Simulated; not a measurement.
# NbGe2N4 bilayer, AB: dipole of the cell against applied field, fitted and tested on a withheld row

System: NbGe2N4 bilayer, AB, 8 N, 4 Ge and 2 Nb in the cell. Cell as run: a = 3.036, b = 3.036, c = 35.329 Å, angles 90.0, 90.0, 120.0°, 14 atoms. From the study “NbGe2N4 bilayer (AB) in a perpendicular field”.

Method: plane-wave DFT, PBEsol-D3(BJ), built-in PAW; response to a field along the normal, atoms held. The program's warnings: xc potential rough in thin density. There is no gap over 0.03 eV, with or without the field. Spin-orbit coupling is left out. The outer anions sit over the metal atoms, one of several polytypes of such layers and not the lowest for every compound.

The table, with one value held back:

| applied field (V/Å) | dipole of the cell (e·Å) |
| --- | --- |
| -0.25 | -0.2030 |
| -0.03 | -0.0248 |
| 0 | -0.0006 |
| 0.03 | 0.0237 |
| 0.15 | ? |
| 0.25 | 0.2018 |

Fit the rows given and predict the dipole of the cell at applied field = 0.15 V/Å.

**Law.** In a weak field the induced dipole is proportional to the field, so the points should lie on a straight line whose intercept is the permanent dipole. In symbols, p = c0 + c1 F, with dipole of the cell in e·Å.

**Fit.** Least squares on 5 rows: the means are 0 for F and -5.8000e-4 for the value; the sums about the means are Sxx = 0.1268 and Sxy = 0.102655. So c1 = Sxy/Sxx = 0.809582 and c0 = -5.8000e-4 − c1 × 0 = -5.8000e-4.

| applied field (V/Å) | computed | fit | computed − fit |
| --- | --- | --- | --- |
| -0.25 | -0.2030 | -0.20298 | -0.00002 |
| -0.03 | -0.0248 | -0.02487 | 0.00007 |
| 0 | -0.0006 | -0.00058 | -0.00002 |
| 0.03 | 0.0237 | 0.02371 | -0.00001 |
| 0.25 | 0.2018 | 0.20182 | -0.00002 |

The slope, 0.81 e Å²/V, is the response of the cell; times 14.40 eV Å it is a polarisability volume α of 11.7 Å³. Over the cell's area of 7.981 Å², 4πα/A = 18.4 Å, which in a slab model is d (1 − 1/ε).

**Prediction.** At applied field = 0.15 V/Å the law predicts 0.12086 e·Å. The computed value is 0.1209 e·Å, within one unit of its last digit of the prediction. The row lies between fitted rows, so this is an interpolation. The miss is of the size of the rounding of the printed values.

Wall times in the study that this comes from, which may hold more runs than are used here (PBEsol-D3(BJ), spin-polarised, NbGe2N4, 14 atoms, k-mesh 18×18×1, cutoff 420 eV), all on 8 threads of Arm Neoverse N1, shared host:

| run | runs | wall time |
| --- | --- | --- |
| SCF, bands and DOS | 2 | 2.5 min each |
| SCF and bands | 4 | 2 to 2.2 min each |

[Hosts, paths, dates, database ids (printed as entryN), source tags and the programs' standing remarks are cut or masked in the printed files.]

[Maps of the electrostatic potential energy from the program leave out the sawtooth potential of an applied field or a dipole correction, so their vacuum need not be flat; planar profiles and work functions include it.]
